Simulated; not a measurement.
# InAs (model cell, started as layered BN type): relaxing the cell for a phonon run

Task: relax InAs (model cell, started as layered BN type) tightly.

Calculated with an electronic-structure code; DFT r2SCAN, scalar-relativistic, plane waves, PAW; PAW set soft_1.

The structure was built from a prototype and need not be the compound's stable phase.

## (1) The starting structure

The structure is hexagonal, space group P6_3/mmc (No. 194). The conventional cell has a = 4.541 Å, b = 4.541 Å, c = 6.555 Å, α = 90.00°, β = 90.00°, γ = 120.00°. Nearest to In lie 3 As at 2.62 Å. As has 3 In at 2.62 Å nearest. Farther neighbours are not listed.

## (2) A coarse first look

A quick single point on a coarse mesh tells whether the cell has a gap and how far it is from rest, which sets the k mesh and smearing that follow.

Contents of input.yaml:

```yaml
crystal:
  lattice:
    - [4.54144, 0.0, 0.0]
    - [-2.27072, 3.933, 0.0]
    - [0.0, 0.0, 6.555]
  atoms:
    - { symbol: In, position: [0.333333, 0.666667, 0.25] }
    - { symbol: In, position: [0.666667, 0.333333, 0.75] }
    - { symbol: As, position: [0.666667, 0.333333, 0.25] }
    - { symbol: As, position: [0.333333, 0.666667, 0.75] }
kpoints:
  mp_grid: { grid: [6, 6, 4] }
hamiltonian:
  xc: r2scan
  pseudopotentials: { kind: paw, paw: { folder: soft_1 } }
scf:
  occupations: { method: gaussian, width: 0.1 }
output:
  forces: true
  stress: true
  eigenvalues: true
```

Started as:

```console
$ dft run input.yaml --threads 4 --pin off --max-ram 10240MiB --backend cpu --events-out ev --progress --plain --runs-dir out
```

Numbers of over 12 decimals in the logs are rounded to 6 here.

Output:

```text
[...]
k-point 0: bands = [... 24 lower, 5.2599, 5.3509, 6.2881, 6.2881, 6.5594, 7.5056, 10.5159, 10.5159, ... 2 higher]
  k-point 1: bands = [... 24 lower, 5.3954, 5.5411, 5.7625, 6.1217, 6.1217, 8.1741, 10.6056, 10.6056, ... 2 higher]
  k-point 2: bands = [... 24 lower, 5.7427, 5.7427, 5.7427, 5.7427, 7.0357, 7.0357, 10.9818, 10.9818, ... 2 higher]
  k-point 20: bands = [... 24 lower, 3.4417, 3.4417, 6.7950, 6.7950, 9.4328, 9.4328, 11.3057, 11.3057, ... 2 higher]
[key lines of the parts left out:]
SCF converged after 8 iterations
Free energy (F): -20953.312411 eV
Fermi energy:    7.141361 eV
P = ⅓ Tr σ = -1.6943 GPa (-16.943 kbar)
```

Elapsed: 2.5 s, on 4 threads of Intel Xeon Platinum 8375C at 2.90GHz (Ice Lake), shared host; peak memory 0.95 GiB.

Numbers from this step:

```yaml
pressure: -1.694 GPa
volume_per_atom: 29.27 Å³
gap_on_the_k_mesh: 0 eV
```

The coarse mesh shows no gap and a pressure of -1.7 GPa.

## (3) Bringing the structure to rest

The cell and atoms are relaxed, since residual forces and stress would shift the frequencies.

Edit input.yaml of step 2 so:

```diff
@@ -11,3 +11,3 @@
 kpoints:
-  mp_grid: { grid: [6, 6, 4] }
+  mp_grid: { grid: [12, 12, 6] }
 hamiltonian:
@@ -21 +21,6 @@
   eigenvalues: true
+relax:
+  adjacent_minimum: "off"
+  f_tol: 0.005
+  max_steps: 80
+  cell: { stress_tol: 0.05 }
```

Output:

```text
[...]
Crystal: 4 atoms, lattice volume = 117.082 Å³
Basis set: ecut = 500 eV, 2981 PW (Γ), exchange–correlation on 144×144×192 points (64 copies of the dense FFT grid, shifted against one another)
Bands: 34, of which v1, the nominal top of the filled ones, is band 28 counted from 1 (27 counted from 0)
Symmetry: 24 space group operations
[...]
k-points: 76 of 864
[...]
SCF iter   7: F=-20953.312476 eV  HF=-20953.312476 eV  |F-HF|=7.54e-8  |Δ(HF+E_count)|=   2.68e-7  Δρ=7.13e-6  dr2=4.57e-8  dr2_τ=1.30e-9  ethr=1.79e-10  ⟨swp⟩=7.3  Hψ=11681  notcnv=0
SCF 1 converged in 7 iterations: F = -20953.312476 eV  dr2 = 4.57e-8
[...]
relax step   1: F+E_penalty+E_count = -20953.31247626 eV  Δ(F+E_penalty+E_count) = +0.000e0 eV  max|allowed force component| = 2.173e-16 eV/Å  Δτ_max = 0.0000 Å  P = -1.700 GPa  Ω = 117.082 Å³  (7 SCF iters, dr2 threshold 1.00e-7 eV, accepted)
Crystal: 4 atoms, lattice volume = 110.229 Å³
Basis set: ecut = 500 eV, 2789 PW (Γ), exchange–correlation on 144×144×192 points (64 copies of the dense FFT grid, shifted against one another)
[...]
SCF iter   6: F=-20953.394504 eV  HF=-20953.394504 eV  |F-HF|=8.89e-9  |Δ(HF+E_count)|=   2.46e-7  Δρ=9.02e-6  dr2=6.20e-8  dr2_τ=2.01e-9  ethr=7.14e-10  ⟨swp⟩=4.6  Hψ=12333  notcnv=0
SCF 2 converged in 6 iterations: F = -20953.394504 eV  dr2 = 6.20e-8
relax step   2: F+E_penalty+E_count = -20953.39450424 eV  Δ(F+E_penalty+E_count) = -8.203e-2 eV  max|allowed force component| = 4.765e-16 eV/Å  Δτ_max = 0.0000 Å  P = +0.628 GPa  Ω = 110.229 Å³  energy of the carried Pulay correction = +5.542e-4 eV  (6 SCF iters, dr2 threshold 4.00e-7 eV, accepted)
Crystal: 4 atoms, lattice volume = 108.928 Å³
Basis set: ecut = 500 eV, 2753 PW (Γ), exchange–correlation on 144×144×192 points (64 copies of the dense FFT grid, shifted against one another)
[...]
SCF iter   5: F=-20953.413053 eV  HF=-20953.413053 eV  |F-HF|=7.86e-8  |Δ(HF+E_count)|=   3.90e-6  Δρ=1.18e-5  dr2=7.82e-8  dr2_τ=3.66e-9  ethr=7.14e-10  ⟨swp⟩=4.9  Hψ=12853  notcnv=0
SCF 3 converged in 5 iterations: F = -20953.413053 eV  dr2 = 7.82e-8
relax step   3: F+E_penalty+E_count = -20953.41305271 eV  Δ(F+E_penalty+E_count) = -1.855e-2 eV  max|allowed force component| = 2.174e-16 eV/Å  Δτ_max = 0.0000 Å  P = +0.958 GPa  Ω = 108.928 Å³  energy of the carried Pulay correction = +6.844e-4 eV  (5 SCF iters, dr2 threshold 4.00e-7 eV, accepted)
[...]
relax step   4: F+E_penalty+E_count = -20953.42281060 eV  Δ(F+E_penalty+E_count) = -9.758e-3 eV  max|allowed force component| = 1.573e-16 eV/Å  Δτ_max = 0.0000 Å  P = -0.245 GPa  Ω = 110.520 Å³  energy of the carried Pulay correction = +5.999e-4 eV  (5 SCF iters, dr2 threshold 4.00e-7 eV, accepted)
[...]
relax step   5: F+E_penalty+E_count = -20953.42441342 eV  Δ(F+E_penalty+E_count) = -1.603e-3 eV  max|allowed force component| = 5.089e-17 eV/Å  Δτ_max = 0.0000 Å  P = -0.054 GPa  Ω = 110.313 Å³  energy of the carried Pulay correction = +6.041e-4 eV  (5 SCF iters, dr2 threshold 4.00e-7 eV, accepted)
[...]
relax step   6: F+E_penalty+E_count = -20953.42444137 eV  Δ(F+E_penalty+E_count) = -2.795e-5 eV  max|allowed force component| = 1.527e-16 eV/Å  Δτ_max = 0.0000 Å  P = +0.003 GPa  Ω = 110.197 Å³  energy of the carried Pulay correction = +6.133e-4 eV  (5 SCF iters, dr2 threshold 8.04e-9 eV, accepted)
Basis set: ecut = 500 eV, 2787 PW (Γ), exchange–correlation on 144×144×180 points (64 copies of the dense FFT grid, shifted against one another)
[...]
SCF iter   6: F=-20953.423998 eV  HF=-20953.423998 eV  |F-HF|=3.64e-12  |Δ(HF+E_count)|=  3.64e-12  Δρ=5.04e-8  dr2=2.02e-12  dr2_τ=6.02e-14  ethr=1.00e-12  ⟨swp⟩=4.0  Hψ=7927  notcnv=0
SCF 7 converged in 6 iterations: F = -20953.423998 eV  dr2 = 2.02e-12
relax step   7: F+E_penalty+E_count = -20953.42399833 eV  Δ(F+E_penalty+E_count) = +4.430e-4 eV  max|allowed force component| = 1.526e-16 eV/Å  Δτ_max = 0.0000 Å  P = +0.001 GPa  Ω = 110.197 Å³  stress off target by 2.65e-3 GPa  SCF on the basis re-selected at this cell (its energy is not comparable with the rows above)  (6 SCF iters)
basis re-selected at this cell: Δ(F+E_penalty+E_count) = +4.430e-4 eV, ΔP = -0.002 GPa vs the last step (what re-selecting the basis moved, of the pressure what is left beyond the Pulay correction that the steps carried, after the strain that the cell walked since its last selection, with what the two solves' SCF thresholds leave and, on support functions, any second-order correction that the steps lacked; it is no measure of the basis error at this ecutwfc). The dense FFT grid was sized anew with the basis: this SCF ran on 36×36×45 points, the steps before it on 36×36×48, so part of this shift can come from that change (see relax.cell in the input reference). [rest of the remark cut]
SCF converged after 6 iterations
Free energy (F): -20953.423998 eV
[...]
Internal energy: -20953.415493 eV  (E = F + TS)
E sigma→0 (E₀):  -20953.419746 eV
Entropy (-TS):   -0.008505 eV (-2.126 meV/atom)
Fermi energy:    7.712934 eV
[...]
--- Stress (GPa, compression-positive) ---
        0.002273       0.000000      -0.000000
        0.000000       0.002273      -0.000000
       -0.000000      -0.000000      -0.002652
  P = ⅓ Tr σ = 0.0006 GPa (0.006 kbar)
--- Band table (eV; the first three rows and the last of 76) ---
  k-point 0: bands = [... 24 lower, 5.6408, 5.6408, 7.2026, 7.2026, 7.5512, 7.9480, 10.9655, 10.9655, ... 2 higher]
  k-point 1: bands = [... 24 lower, 5.7324, 5.8500, 6.5139, 7.0872, 7.0872, 9.1051, 10.9769, 10.9769, ... 2 higher]
  k-point 2: bands = [... 24 lower, 5.9917, 5.9917, 6.7754, 6.7754, 6.8188, 9.7370, 11.1154, 11.1154, ... 2 higher]
  k-point 75: bands = [... 24 lower, 4.1964, 4.1964, 7.8500, 7.8500, 10.6722, 10.6722, 12.1150, 12.1150, ... 2 higher]
--- Relaxed structure (6 steps of the walk, 6 accepted, 1 SCFs on fresh bases) ---
  F+E_penalty+E_count = -20953.42399833 eV   max|allowed force component| = 1.526e-16 eV/Å   (the final SCF, on the basis selected at the relaxed cell)
  cell:  # Å, volume = 110.1968 Å³
    - [4.599509, 0, 0.0]
    - [-2.299754, 3.983291, 0.0]
    - [0.0, 0.0, 6.014721]
  atoms:
    - { symbol: In, position: [0.333333, 0.666667, 0.25] }
    - { symbol: In, position: [0.666667, 0.333333, 0.75] }
    - { symbol: As, position: [0.666667, 0.333333, 0.25] }
    - { symbol: As, position: [0.333333, 0.666667, 0.75] }
```

The job ended after 40 s (4 threads; peak memory 1.1 GiB; 2.6 min of CPU time).

The steps of the relaxation:

```tsv
step	energy less that of the first step (eV)	largest force component (eV/Å)	pressure (GPa)	volume (Å³)
1	0.0000	0.0000	-1.70	117.08
2	-0.0820	0.0000	0.63	110.23
3	-0.1006	0.0000	0.96	108.93
4	-0.1103	0.0000	-0.25	110.52
5	-0.1119	0.0000	-0.05	110.31
6	-0.1120	0.0000	0.00	110.20
7*	-0.1115	0.0000	0.00	110.20
```

Relaxation steps marked * repeat the geometry before them on a plane-wave basis chosen anew for their cell, so energy and pressure can jump there.

The run keeps the 24 symmetry operations that it works with, so distortions that break them were not tested.

```tsv
conventional cell, symmetrised	before	after	change
a (Å)	4.541	4.600	+1.3 %
b (Å)	4.541	4.600	+1.3 %
c (Å)	6.555	6.015	-8.2 %
volume (Å³/atom)	29.27	27.55	-5.9 %
```

The relaxed structure:

```xyz
4
Lattice="4.5995 0.0000 0.0000 -2.2998 3.9833 0.0000 0.0000 0.0000 6.0147" Properties=species:S:1:pos:R:3 pbc="T T T"
In    0.0000    2.6555    1.5037
In    2.2998    1.3278    4.5110
As    2.2998    1.3278    1.5037
As    0.0000    2.6555    4.5110
```

Numbers from this step:

```yaml
pressure: 6.31e-4 GPa
volume_per_atom: 27.55 Å³
```

In this step the volume went from 29.27 to 27.55 Å³/atom.

## (4) Tight relaxation

Phonons need a cell at rest on their own settings, so the relaxation is repeated with tight tolerances on forces and stress on the k mesh and occupations of the first response run.

input.yaml, the sections that differ from step 3:

```yaml
crystal:
  lattice:
    - [4.5995085922, 0.0, 0.0]
    - [-2.2997542961, 3.9832912857, 0.0]
    - [0.0, 0.0, 6.014721088]
  atoms:
    - { symbol: In, position: [0.3333333333, 0.6666666667, 0.25] }
    - { symbol: In, position: [0.6666666667, 0.3333333333, 0.75] }
    - { symbol: As, position: [0.6666666667, 0.3333333333, 0.25] }
    - { symbol: As, position: [0.3333333333, 0.6666666667, 0.75] }
scf:
  occupations: { method: methfessel_paxton, width: 0.2 }
relax:
  adjacent_minimum: "off"
  f_tol: 0.001
  max_steps: 60
  cell: { stress_tol: 0.01 }
# kpoints, hamiltonian, output: as in step 3
```

Output:

```text
[...]
Crystal: 4 atoms, lattice volume = 110.197 Å³
Basis set: ecut = 500 eV, 2787 PW (Γ), exchange–correlation on 144×144×180 points (64 copies of the dense FFT grid, shifted against one another)
Bands: 34, of which v1, the nominal top of the filled ones, is band 28 counted from 1 (27 counted from 0)
Symmetry: 24 space group operations
[...]
k-points: 76 of 864
[...]
--- Relaxed structure (2 steps of the walk, 2 accepted, 1 SCFs on fresh bases) ---
[...]
cell:  # Å, volume = 110.2018 Å³
    - [4.599117, 0, 0]
    - [-2.299558, 3.982952, 0]
    - [0, 0.0, 6.016017]
  atoms:
    - { symbol: In, position: [0.333333, 0.666667, 0.25] }
    - { symbol: In, position: [0.666667, 0.333333, 0.750000] }
    - { symbol: As, position: [0.666667, 0.333333, 0.25] }
    - { symbol: As, position: [0.333333, 0.666667, 0.750000] }
[key lines of the parts left out:]
SCF converged after 5 iterations
Free energy (F): -20953.419388 eV
Fermi energy:    7.709631 eV
P = ⅓ Tr σ = -0.0027 GPa (-0.027 kbar)
```

The job ended after 17 s (4 threads; peak memory 1.1 GiB; 65 s of CPU time).

Little changed from the start: no atom moved by 0.005 Å and no cell edge by 0.1 %.

This step gave:

```
pressure : -0.002660 GPa
```

The forces vanish by symmetry and the pressure is -0.003 GPa, within the tolerances set. The cell now holds 27.55 Å³/atom.

## (5) What came out

```yaml
space_group_after_relaxation_within_0p01_a: P6_3/mmc
lattice_constant_a: 4.599 Å
lattice_constant_b: 4.599 Å
lattice_constant_c: 6.016 Å
volume_per_atom: 27.6 Å³
```

The forces vanish by symmetry and the pressure is -0.003 GPa, within the tolerances set. The cell now holds 27.55 Å³/atom. The relaxation keeps the symmetry of its start, so it says nothing on stability against lower symmetry. The starting cell was built on a prototype and not taken from a measurement, so the phase need not exist.

[Logs are printed without paths, hosts, clocks, repeated set-up lines and the standing remarks that a program may print on its own settings, such as how far it seeks lower states.]

[Hosts, paths, dates, database ids (printed as entryN), source tags and the programs' standing remarks are cut or masked in the printed files.]
